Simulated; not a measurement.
Entries from a set of simulations; values are calculated unless marked as measured.

## 1T-TaSe2 bilayer (AA) in a perpendicular field

The cell holds 6 atoms: 4 Se and 2 Ta. Its edges and angles: a = 3.454 Å, b = 3.454 Å, c = 27.583 Å, α = 90.0°, β = 90.0°, γ = 120.0°. Regions: layer 1: 1T-TaSe2, 3 atoms (2 Se and 1 Ta); layer 2: 1T-TaSe2, 3 atoms (2 Se and 1 Ta). Vacuum lies along c.

```yaml
method: plane-wave DFT, PBE-D4, built-in PAW (and 1 further level or step)
program: unnamed code
settings_of_one_run: cutoff 420 eV, 18×18×1 k-mesh, smearing width 0.05 eV, 2 layers, stack 1T-TaSe2 bilayer (AA), PAW set soft 2
cost: 9 runs, 6.9 min in all on 4 threads of Arm Neoverse V1, shared host (the runs of this entry)
notes: The program’s warnings: xc potential rough in thin density. The first relaxation ran with spin and lost its moment, and the later runs have none; other magnetic states were not tried. Spin-orbit coupling is left out, which matters for the bands of elements this heavy.
gap_without_field: none
work_function_upper_face: 4.72 eV
equivalent_conductor_thickness_atoms_held: 11.8 Å
```

The induced dipole equals that of a perfect conductor 11.79 Å thick, while the outer atoms lie 9.58 Å apart. There is no gap over 0.03 eV, with or without the field.

[Logs are printed without paths, hosts, clocks, repeated set-up lines and the standing remarks that a program may print on its own settings, such as how far it seeks lower states.]

[Hosts, paths, dates, database ids (printed as entryN), source tags and the programs' standing remarks are cut or masked in the printed files.]

[Maps of the electrostatic potential energy from the program leave out the sawtooth potential of an applied field or a dipole correction, so their vacuum need not be flat; planar profiles and work functions include it.]
